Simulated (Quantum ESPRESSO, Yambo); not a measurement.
Two runs on ZrSeS (1T monolayer (Janus)).

The cell holds 3 atoms: 1 Zr, 1 S and 1 Se. Cell: a = 3.748 Å, b = 3.748 Å, c = 16.000 Å, α = 90.0°, β = 90.0°, γ = 120.0°. Vacuum lies along c.

```xyz
3
Lattice="3.7480 0.0000 0.0000 -1.8740 3.2458 0.0000 0.0000 0.0000 16.0000" Properties=species:S:1:pos:R:3
Zr    0.0000    0.0000    8.0830
S     0.0000    2.1639    9.4680
Se    1.8740    1.0819    6.4490
```

The structure was relaxed with PBE. The runs that relaxed it are not among those shown.

The first (Yambo, G0W0 on PBE, norm-conserving files, 6×6×1 mesh, 46 bands, screening to 54.4 eV, Godby-Needs plasmon pole) moved the gap on the mesh from 0.76 eV to 2.41 eV.

Q: What gap does the second give (Yambo, G0W0 on PBE with spin-orbit coupling, norm-conserving files, 6×6×1 mesh, 54 bands, screening to 34 eV, Godby-Needs plasmon pole)?

2.36 eV, that is −0.04 eV from the first. Spin-orbit coupling splits the edge states.

In the G0W0 run levels were corrected at 2 k points alone, so a gap called «on the mesh» is the least over those, and an edge elsewhere would be missed.

Mesh or cutoff lie under what a gap needs, so these runs test behaviour and cost; their gaps are not to be quoted.

Wall times in the study that this comes from, which may hold more runs than are used here (ZrSeS, 3 atoms, cutoff 78 Ry), all on 4 MPI ranks of Arm Neoverse V2, shared host:

| program | run | level | k-mesh | bands | wall time |
| --- | --- | --- | --- | --- | --- |
| Quantum ESPRESSO's pw.x | SCF | PBE | 9×9×1 | – | 18 s |
| Quantum ESPRESSO's pw.x | states at fixed density | PBE | 6×6×1 | 46 | 10 s |
| Quantum ESPRESSO's pw.x | SCF | PBE, spin-orbit | 9×9×1 | – | 87 s |
| Quantum ESPRESSO's pw.x | states at fixed density | PBE, spin-orbit | 6×6×1 | 92 | 51 s |

Each time is that of one step. Some steps read the files of earlier runs, which need not all be listed here.

[Paths, hosts, dates, memory and timing lines, banners, echoed tables and standing remarks are left out of the program output.]

[Logs are printed without paths, hosts, clocks, repeated set-up lines and the standing remarks that a program may print on its own settings, such as how far it seeks lower states.]

[Runs of the session that timed out or met a known fault of the program may be left out.]

[Hosts, paths, dates, database ids (printed as entryN), source tags and the programs' standing remarks are cut or masked in the printed files.]

[This study's Quantum ESPRESSO runs used version 7.5.]
